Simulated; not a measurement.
# Offsets and T(E) for GaN/AlN, part 2 of 4

Wanted: offsets, T(E) and decay with thickness for GaN/AlN. The lead is GaN wurtzite(0001) and the layer set into it AlN wurtzite(0001), on a common net of side 3.22 Å (+0.0 % and +2.9 % against typed lattice constants near PBE's). Layer spacings come from each crystal relaxed along the normal on that net, and the joins take bond lengths estimated from both crystals. The first steps treat the bulk crystals alone.

PBE DFT, plane waves, PAW files (the session's first sound run).

So far. Step 3 (The bulk crystal and its band edges, strain 0.0288 …): The searched edges give 3.47 eV, as on the mesh.

## 4. Relaxing along the normal, strain 0, crystal GaN wurtzite(0001)

System of this step: GaN. Symmetry: P6_3mc, No. 186, hexagonal system. The conventional cell has a = 3.220 Å, b = 3.220 Å, c = 5.240 Å, α = 90.00°, β = 90.00°, γ = 120.00°. Nearest to Ga lie 4 N at 1.97 to 1.98 Å. Nearest to N lie 4 Ga at 1.97 to 1.98 Å. Farther neighbours and most contacts between anions are not listed.

The crystal is held to the common net and relaxed along the normal.

input.yaml

```yaml
crystal:
  lattice:
    - [3.22, 0.0, 0.0]
    - [-1.61, 2.7886018002, 0.0]
    - [0.0, 0.0, 5.24]
  atoms:
    - { symbol: Ga, position: [0.3333333333, 0.6666666667, 0.0] }
    - { symbol: "N", position: [0.3333333333, 0.6666666667, 0.377] }
    - { symbol: Ga, position: [0.6666666667, 0.3333333333, 0.5] }
    - { symbol: "N", position: [0.6666666667, 0.3333333333, 0.877] }
kpoints:
  mp_grid: { grid: [8, 8, 4] }
scf:
  occupations: { method: fixed }
  max_iter: 120
hamiltonian:
  xc: pbe
output: {}
relax:
  f_tol: 0.01
  max_steps: 40
  cell: { fix: [a, b, angles] }
```

Run with:

```sh
dft run input.yaml --threads 4 --pin off --max-ram 10240MiB --backend cpu --events-out ev --progress --plain --runs-dir out
```

Numbers of over 12 decimals in the logs are rounded to 6 here.

Output:

```text
[...]
Crystal: 4 atoms, lattice volume = 47.052 Å³
Basis set: ecut = 420 eV, 941 PW (Γ), exchange–correlation on 48×48×72 points (8 copies of the dense FFT grid, shifted against one another)
Bands: 22, of which v1, the nominal top of the filled ones, is band 18 counted from 1 (17 counted from 0)
Symmetry: 12 space group operations
[...]
k-points: 30 of 256 (time reversal used)
[...]
SCF iter   1: F=—  HF=-8335.836147 eV  |F-HF|=—  |Δ(HF+E_count)|=         —  Δρ=8.64e-4  dr2=2.34e-4  ethr=1.77e-3  ⟨swp⟩=4.1  Hψ=2306  notcnv=0  defer=19
[...]
SCF iter   6: F=-8335.836806 eV  HF=-8335.836806 eV  |F-HF|=2.34e-9  |Δ(HF+E_count)|=   2.87e-7  Δρ=4.97e-6  dr2=9.70e-9  ethr=2.78e-10  ⟨swp⟩=4.0  Hψ=2327  notcnv=0
SCF 1 converged in 6 iterations: F = -8335.836806 eV  dr2 = 9.70e-9
[...]
relax step   1: F+E_penalty+E_count = -8335.83680639 eV  Δ(F+E_penalty+E_count) = +0.000e0 eV  max|allowed force component| = 5.794e-3 eV/Å  Δτ_max = 0.0000 Å  P = -0.077 GPa  Ω = 47.052 Å³  fix = [a, b, alpha, beta, gamma]  reactions: a -0.157, b -0.157 GPa  (6 SCF iters, dr2 threshold 1.00e-7 eV, accepted)
Crystal: 4 atoms, lattice volume = 47.064 Å³
[...]
SCF iter   4: F=-8335.836775 eV  HF=-8335.836775 eV  |F-HF|=3.20e-9  |Δ(HF+E_count)|=   2.86e-9  Δρ=2.77e-6  dr2=3.41e-9  ethr=4.60e-11  ⟨swp⟩=4.0  Hψ=2365  notcnv=0
SCF 2 converged in 4 iterations: F = -8335.836775 eV  dr2 = 3.41e-9
relax step   2: F+E_penalty+E_count = -8335.83677480 eV  Δ(F+E_penalty+E_count) = +3.160e-5 eV  max|allowed force component| = 3.551e-3 eV/Å  Δτ_max = 0.0002 Å  P = -0.124 GPa  Ω = 47.064 Å³  energy of the carried Pulay correction = -3.861e-5 eV  fix = [a, b, alpha, beta, gamma]  reactions: a -0.185, b -0.185 GPa  (4 SCF iters, dr2 threshold 1.65e-8 eV, accepted)
[...]
SCF iter   4: F=-8335.836784 eV  HF=-8335.836784 eV  |F-HF|=6.00e-11  |Δ(HF+E_count)|=  9.68e-10  Δρ=2.75e-7  dr2=1.40e-11  ethr=1.00e-12  ⟨swp⟩=3.0  Hψ=2687  notcnv=0
SCF 3 converged in 4 iterations: F = -8335.836784 eV  dr2 = 1.40e-11
[...]
relax step   3: F+E_penalty+E_count = -8335.83678427 eV  Δ(F+E_penalty+E_count) = -9.474e-6 eV  max|allowed force component| = 3.572e-3 eV/Å  Δτ_max = 0.0000 Å  P = -0.123 GPa  Ω = 47.064 Å³  fix = [a, b, alpha, beta, gamma]  reactions: a -0.184, b -0.184 GPa  stress off target by 5.48e-4 GPa on what of the cell is left free  SCF on the basis re-selected at this cell (its energy is not comparable with the rows above)  (4 SCF iters)
[...]
SCF converged after 4 iterations
Free energy (F): -8335.836784 eV
[...]
Internal energy: -8335.836784 eV  (E = F + TS)
E sigma→0 (E₀):  -8335.836784 eV
Fermi energy:    9.249595 eV
[...]
--- Forces (eV/Å), atoms counted from 1 ---
  atom   1  Ga     0.00000000    -0.00000000     0.00357303
  atom   2  N      0.00000000    -0.00000000    -0.00357022
  atom   3  Ga     0.00000000     0.00000000     0.00357303
  atom   4  N      0.00000000     0.00000000    -0.00357022
  max |Σ_I F_I| component: 5.62e-6 eV/Å
--- Stress (GPa, compression-positive) ---
       -0.183889       0.000000       0.000000
        0.000000      -0.183889       0.000000
        0.000000       0.000000      -0.000548
  P = ⅓ Tr σ = -0.1228 GPa (-1.228 kbar)
--- Relaxed structure (2 steps of the walk, 2 accepted, 1 SCFs on fresh bases) ---
[...]
cell:  # Å, volume = 47.0640 Å³
    - [3.220000, 0, 0]
    - [-1.610000, 2.788602, 0]
    - [0, 0, 5.241386]
  atoms:
    - { symbol: Ga, position: [0.333333, 0.666667, 3.9973412659204684e-5] }
    - { symbol: N, position: [0.333333, 0.666667, 0.376960] }
    - { symbol: Ga, position: [0.666667, 0.333333, 0.500040] }
    - { symbol: N, position: [0.666667, 0.333333, 0.876960] }
```

The job ended after 0.96 s (4 threads of Intel Xeon 6975P-C (Granite Rapids), shared host; peak memory 0.43 GiB; 3.2 s of CPU time).

Little changed from the start: no atom moved by 0.005 Å and no cell edge by 0.1 %.

Numbers from this step:

```yaml
free_energy: -8335.8368 eV
fermi_energy: 9.250 eV
pressure: -0.1228 GPa
```

## 5. Band edges, strain 0, crystal GaN wurtzite(0001)

The band edges of the next crystal.

input.yaml

```yaml
crystal:
  lattice:
    - [3.22, 0.0, 0.0]
    - [-1.61, 2.7886018002, 0.0]
    - [0.0, 0.0, 5.2413861216]
  atoms:
    - { symbol: Ga, position: [0.3333333333, 0.6666666667, 3.99734e-05] }
    - { symbol: "N", position: [0.3333333333, 0.6666666667, 0.3769600266] }
    - { symbol: Ga, position: [0.6666666667, 0.3333333333, 0.5000399734] }
    - { symbol: "N", position: [0.6666666667, 0.3333333333, 0.8769600266] }
kpoints:
  mp_grid: { grid: [12, 12, 6] }
  band_path: { path: [VBM, CBM], npoints: 24 }
scf:
  occupations: { method: fixed }
  max_iter: 120
hamiltonian:
  xc: pbe
output:
  eigenvalues: true
checkpoint:
  write: GaN.run
  compress: false
  write_wavefunctions: false
```

Output:

```text
[...]
Crystal: 4 atoms, lattice volume = 47.064 Å³
Basis set: ecut = 420 eV, 941 PW (Γ)
Bands: 22, of which v1, the nominal top of the filled ones, is band 18 counted from 1 (17 counted from 0)
Symmetry: 12 space group operations
[...]
k-points: 76 of 864 (time reversal used)
[...]
SCF iter   1: F=—  HF=-8335.836816 eV  |F-HF|=—  |Δ(HF+E_count)|=         —  Δρ=8.81e-4  dr2=2.52e-4  ethr=1.77e-3  ⟨swp⟩=4.2  Hψ=5851  notcnv=0  defer=60
[...]
SCF iter   6: F=-8335.837518 eV  HF=-8335.837518 eV  |F-HF|=3.37e-9  |Δ(HF+E_count)|=   2.90e-7  Δρ=4.44e-6  dr2=7.90e-9  ethr=2.78e-10  ⟨swp⟩=4.3  Hψ=5402  notcnv=0
SCF 1 converged in 6 iterations: F = -8335.837518 eV  dr2 = 7.90e-9
[...]
SCF converged after 6 iterations
Free energy (F): -8335.837518 eV
[...]
Internal energy: -8335.837518 eV  (E = F + TS)
E sigma→0 (E₀):  -8335.837518 eV
Fermi energy:    9.249139 eV
[...]
--- Band table (eV; the first three rows and the last of 76) ---
  k-point 0: bands = [... 14 lower, 8.2523, 9.2188, 9.2491, 9.2491, 10.9583, 13.3046, 18.2743, 18.9761]
  k-point 1: bands = [... 14 lower, 8.3160, 8.3916, 9.1796, 9.1796, 11.6648, 13.3595, 18.0834, 19.0102]
  k-point 2: bands = [... 14 lower, 8.4921, 8.4921, 8.9910, 8.9910, 12.6582, 13.4484, 17.6896, 18.1220]
  k-point 75: bands = [... 14 lower, 5.2170, 5.2170, 7.8375, 7.8375, 15.4804, 15.4804, 16.5028, 16.5028]
```

Wall time 1.5 s (4 threads); peak memory 0.46 GiB; 5.2 s of CPU time.

Numbers from this step:

- free energy: -8335.8375 eV
- Fermi energy: 9.249 eV
- gap on the k-mesh: 1.709 eV
- gap on path: 1.709 eV, by band count; negative where bands overlap

Levels at VBM (eV): -6.85, -1.00, -1.00, -0.03, 0.00, 0.00, 1.71, 4.06.

The searched edges give 1.71 eV, as on the mesh.

## 6. Transmission through the layer, stack GaN 16 / AlN 4, barrier thickness 4.95 Å

This step: PBE DFT, plane waves, PAW files; ballistic transmission by layer matching, the first crystal as both leads.

System of this step: GaN (16) / AlN (4). The cell holds 20 atoms: 10 N, 8 Ga and 2 Al. Its edges and angles: a = 3.220 Å, b = 3.220 Å, c = 25.898 Å, α = 90.0°, β = 90.0°, γ = 120.0°. Regions: 0: GaN, 16 atoms (8 N and 8 Ga); 1: AlN, 4 atoms (2 N and 2 Al). The structure's axis is c.

The layer is set into the first crystal, whose middle serves as both leads. T(E) is solved over a window about the lead's gap, at the wavevectors (0, 0).

input.yaml

```yaml
crystal:
  lattice:
    - [3.22, 0.0, 0.0]
    - [-1.61, 2.7886018002, 0.0]
    - [0.0, 0.0, 25.8975479665]
  atoms:
    - { symbol: "N", position: [0.3333333333, 0.6666666667, 0.0] }
    - { symbol: Ga, position: [0.6666666667, 0.3333333333, 0.024910062] }
    - { symbol: "N", position: [0.6666666667, 0.3333333333, 0.1011946407] }
    - { symbol: Ga, position: [0.3333333333, 0.6666666667, 0.1261047027] }
    - { symbol: "N", position: [0.3333333333, 0.6666666667, 0.2023892813] }
    - { symbol: Ga, position: [0.6666666667, 0.3333333333, 0.2272993433] }
    - { symbol: "N", position: [0.6666666667, 0.3333333333, 0.303583922] }
    - { symbol: Ga, position: [0.3333333333, 0.6666666667, 0.328493984] }
    - { symbol: "N", position: [0.3333333333, 0.6666666667, 0.4047785627] }
    - { symbol: Ga, position: [0.6666666667, 0.3333333333, 0.4296886247] }
    - { symbol: "N", position: [0.6666666667, 0.3333333333, 0.5059732034] }
    - { symbol: Ga, position: [0.3333333333, 0.6666666667, 0.5308832653] }
    - { symbol: "N", position: [0.3333333333, 0.6666666667, 0.607167844] }
    - { symbol: Ga, position: [0.6666666667, 0.3333333333, 0.632077906] }
    - { symbol: "N", position: [0.6666666667, 0.3333333333, 0.7083624847] }
    - { symbol: Ga, position: [0.3333333333, 0.6666666667, 0.7332725467] }
    - { symbol: "N", position: [0.3333333333, 0.6666666667, 0.8086938729] }
    - { symbol: Al, position: [0.6666666667, 0.3333333333, 0.8297433735] }
    - { symbol: "N", position: [0.6666666667, 0.3333333333, 0.9039153102] }
    - { symbol: Al, position: [0.3333333333, 0.6666666667, 0.9249648108] }
kpoints:
  mp_grid: { grid: [12, 12, 1] }
scf:
  occupations: { method: fixed }
  max_iter: 120
hamiltonian:
  xc: pbe
output:
  eigenvalues: true
  transmission:
    leads: [[6, 10]]
    kpoints: [[0.0, 0.0]]
    e_range: [-1.5, 3.7]
    de: 0.07
  write_potential: true
  write_density: true
  volumetric_format: npy
```

Output:

```text
[...]
Crystal: 20 atoms, lattice volume = 232.542 Å³
Basis set: ecut = 420 eV, 4635 PW (Γ)
Bands: 100, of which v1, the nominal top of the filled ones, is band 80 counted from 1 (79 counted from 0)
Symmetry: 6 space group operations
[...]
k-points: 19 of 144 (time reversal used)
[...]
SCF iter   1: F=—  HF=-35191.715720 eV  |F-HF|=—  |Δ(HF+E_count)|=         —  Δρ=1.19e-3  dr2=1.94e-2  ethr=1.77e-3  ⟨swp⟩=4.9  Hψ=5918  notcnv=0  defer=320
[...]
SCF iter   8: F=-35191.713484 eV  HF=-35191.713484 eV  |F-HF|=1.47e-9  |Δ(HF+E_count)|=   3.44e-8  Δρ=2.70e-6  dr2=1.77e-8  ethr=6.25e-11  ⟨swp⟩=11.4  Hψ=7326  notcnv=0
SCF 1 converged in 8 iterations: F = -35191.713484 eV  dr2 = 1.77e-8
[...]
transmission: 7 of 33 steps passed
transmission: 11 of 33 steps passed
[...]
transmission: 33 of 33 steps passed
SCF converged after 8 iterations
Free energy (F): -35191.713484 eV
[...]
Internal energy: -35191.713484 eV  (E = F + TS)
E sigma→0 (E₀):  -35191.713484 eV
Fermi energy:    9.048423 eV
[...]
--- Band table (eV; the first three rows and the last of 19) ---
  k-point 0: bands = [... 76 lower, 8.8174, 8.8174, 9.0484, 9.0484, 10.7094, 11.5286, 11.8242, 12.6056, ... 16 higher]
  k-point 1: bands = [... 76 lower, 8.6762, 8.7402, 8.7917, 8.9799, 11.2440, 11.8852, 12.1845, 12.9411, ... 16 higher]
  k-point 2: bands = [... 76 lower, 8.3334, 8.5315, 8.6218, 8.7888, 12.1118, 12.5480, 12.8632, 13.4830, ... 16 higher]
  k-point 18: bands = [... 76 lower, 7.2252, 7.2460, 7.5486, 7.5624, 13.8392, 14.3565, 14.5342, 14.9754, ... 16 higher]
--- Transmission ---
  basis      : 85 plane waves across, 33 finite elements along
  points     : 1, as listed
  energies   : 75 from -1.500000 to 3.680000 eV about the Fermi level, 0.070000 eV apart; the leads are filled to 0.830508 eV, and channels, transmission and decay are at 0.810000 eV
  crystal 0  : N2Ga2, at the sites [6, 10], period 5.2414 Å, over 20.97 Å; its Hamiltonian steps by up to 343.4 meV: too much for a lead, lay more layers or, if its atoms are ordered, name the step of that order
    offset         : up to 0.0000 Å between an atom of the period and one for which it stands
    channels       : 0.000000e0 a spin
    conductance    : none, the energies end too early or step too widely for 300 K: set another output.transmission.e_range or a lower de, or, where they end at an eighth of basis.ecutwfc, a higher one
    slowest decay  : 0.1207 /Å at (0.0000, 0.0000)
  junction   : crystal 0 to crystal 0, 14.41 to 35.07 Å
    transmission   : 0.000000e0 a spin
[...]
```

Run time: 6.9 s. Hardware: 4 threads; peak memory 0.98 GiB; 26 s of CPU time.

The run converged, but its result is set aside: the leads' potential steps by 343 meV from one period to the next, far too much for a lead.

## 7. Transmission through the layer, 24 atoms

System of this step: GaN (16) / AlN (8). The cell holds 24 atoms: 12 N, 8 Ga and 4 Al. Cell: a = 3.220 Å, b = 3.220 Å, c = 30.830 Å, α = 90.0°, β = 90.0°, γ = 120.0°. Regions: 0: GaN, 16 atoms (8 N and 8 Ga); 1: AlN, 8 atoms (4 N and 4 Al). The structure's axis is c.

A thicker layer on the same net, with the same lead.

input.yaml

```yaml
crystal:
  lattice:
    - [3.22, 0.0, 0.0]
    - [-1.61, 2.7886018002, 0.0]
    - [0.0, 0.0, 30.8295514466]
  atoms:
    - { symbol: "N", position: [0.3333333333, 0.6666666667, 0.0] }
    - { symbol: Ga, position: [0.6666666667, 0.3333333333, 0.0209250377] }
    - { symbol: "N", position: [0.6666666667, 0.3333333333, 0.0850058771] }
    - { symbol: Ga, position: [0.3333333333, 0.6666666667, 0.1059309147] }
    - { symbol: "N", position: [0.3333333333, 0.6666666667, 0.1700117542] }
    - { symbol: Ga, position: [0.6666666667, 0.3333333333, 0.1909367918] }
    - { symbol: "N", position: [0.6666666667, 0.3333333333, 0.2550176312] }
    - { symbol: Ga, position: [0.3333333333, 0.6666666667, 0.2759426689] }
    - { symbol: "N", position: [0.3333333333, 0.6666666667, 0.3400235083] }
    - { symbol: Ga, position: [0.6666666667, 0.3333333333, 0.360948546] }
    - { symbol: "N", position: [0.6666666667, 0.3333333333, 0.4250293854] }
    - { symbol: Ga, position: [0.3333333333, 0.6666666667, 0.4459544231] }
    - { symbol: "N", position: [0.3333333333, 0.6666666667, 0.5100352625] }
    - { symbol: Ga, position: [0.6666666667, 0.3333333333, 0.5309603002] }
    - { symbol: "N", position: [0.6666666667, 0.3333333333, 0.5950411396] }
    - { symbol: Ga, position: [0.3333333333, 0.6666666667, 0.6159661772] }
    - { symbol: "N", position: [0.3333333333, 0.6666666667, 0.6793218643] }
    - { symbol: Al, position: [0.6666666667, 0.3333333333, 0.6970039396] }
    - { symbol: "N", position: [0.6666666667, 0.3333333333, 0.7593101101] }
    - { symbol: Al, position: [0.3333333333, 0.6666666667, 0.7769921854] }
    - { symbol: "N", position: [0.3333333333, 0.6666666667, 0.8392983559] }
    - { symbol: Al, position: [0.6666666667, 0.3333333333, 0.8569804313] }
    - { symbol: "N", position: [0.6666666667, 0.3333333333, 0.9192866018] }
    - { symbol: Al, position: [0.3333333333, 0.6666666667, 0.9369686771] }
kpoints:
  mp_grid: { grid: [12, 12, 1] }
scf:
  occupations: { method: fixed }
  max_iter: 120
hamiltonian:
  xc: pbe
output:
  eigenvalues: true
  transmission:
    leads: [[6, 10]]
    kpoints: [[0.0, 0.0]]
    e_range: [-1.5, 3.7]
    de: 0.07
  write_potential: true
  write_density: true
  volumetric_format: npy
  elf: true
```

Output:

```text
[...]
Crystal: 24 atoms, lattice volume = 276.828 Å³
Basis set: ecut = 420 eV, 5515 PW (Γ)
Bands: 112, of which v1, the nominal top of the filled ones, is band 88 counted from 1 (87 counted from 0)
Symmetry: 6 space group operations
[...]
k-points: 19 of 144 (time reversal used)
[...]
SCF iter   1: F=—  HF=-37040.119564 eV  |F-HF|=—  |Δ(HF+E_count)|=         —  Δρ=1.24e-3  dr2=4.58e-2  ethr=1.77e-3  ⟨swp⟩=4.9  Hψ=6768  notcnv=0  defer=407
[...]
SCF iter   8: F=-37040.112321 eV  HF=-37040.112321 eV  |F-HF|=4.30e-9  |Δ(HF+E_count)|=   5.55e-8  Δρ=2.98e-6  dr2=2.86e-8  ethr=5.68e-11  ⟨swp⟩=13.3  Hψ=9896  notcnv=0
SCF 1 converged in 8 iterations: F = -37040.112321 eV  dr2 = 2.86e-8
[...]
transmission: 7 of 41 steps passed
transmission: 11 of 41 steps passed
[...]
transmission: 41 of 41 steps passed
SCF converged after 8 iterations
Free energy (F): -37040.112321 eV
[...]
Internal energy: -37040.112321 eV  (E = F + TS)
E sigma→0 (E₀):  -37040.112321 eV
Fermi energy:    9.013799 eV
[...]
--- Band table (eV; the first three rows and the last of 19) ---
  k-point 0: bands = [... 84 lower, 8.7004, 8.7004, 9.0138, 9.0138, 10.3882, 11.1494, 11.5847, 12.1922, ... 20 higher]
  k-point 1: bands = [... 84 lower, 8.6169, 8.6422, 8.6794, 8.9424, 10.8746, 11.5313, 11.9619, 12.5470, ... 20 higher]
  k-point 2: bands = [... 84 lower, 8.2314, 8.3963, 8.5382, 8.7455, 11.6905, 12.2267, 12.6463, 13.1019, ... 20 higher]
  k-point 18: bands = [... 84 lower, 6.9875, 7.0120, 7.5595, 7.5717, 13.2990, 13.8576, 14.1430, 14.4928, ... 20 higher]
--- Transmission ---
  basis      : 85 plane waves across, 41 finite elements along
  points     : 1, as listed
[...]
channels       : 0.000000e0 a spin
[...]
slowest decay  : 0.1217 /Å at (0.0000, 0.0000)
  junction   : crystal 0 to crystal 0, 11.79 to 37.38 Å
    transmission   : 0.000000e0 a spin
[...]
```

Elapsed: 9.4 s, on 4 threads; peak memory 1.2 GiB; 36 s of CPU time.

The run converged, but its result is set aside: the leads' potential steps by 372 meV from one period to the next, far too much for a lead.

(Part 2 of 4 ends here.)

[Logs are printed without paths, hosts, clocks, repeated set-up lines and the standing remarks that a program may print on its own settings, such as how far it seeks lower states.]

[Hosts, paths, dates, database ids (printed as entryN), source tags and the programs' standing remarks are cut or masked in the printed files.]
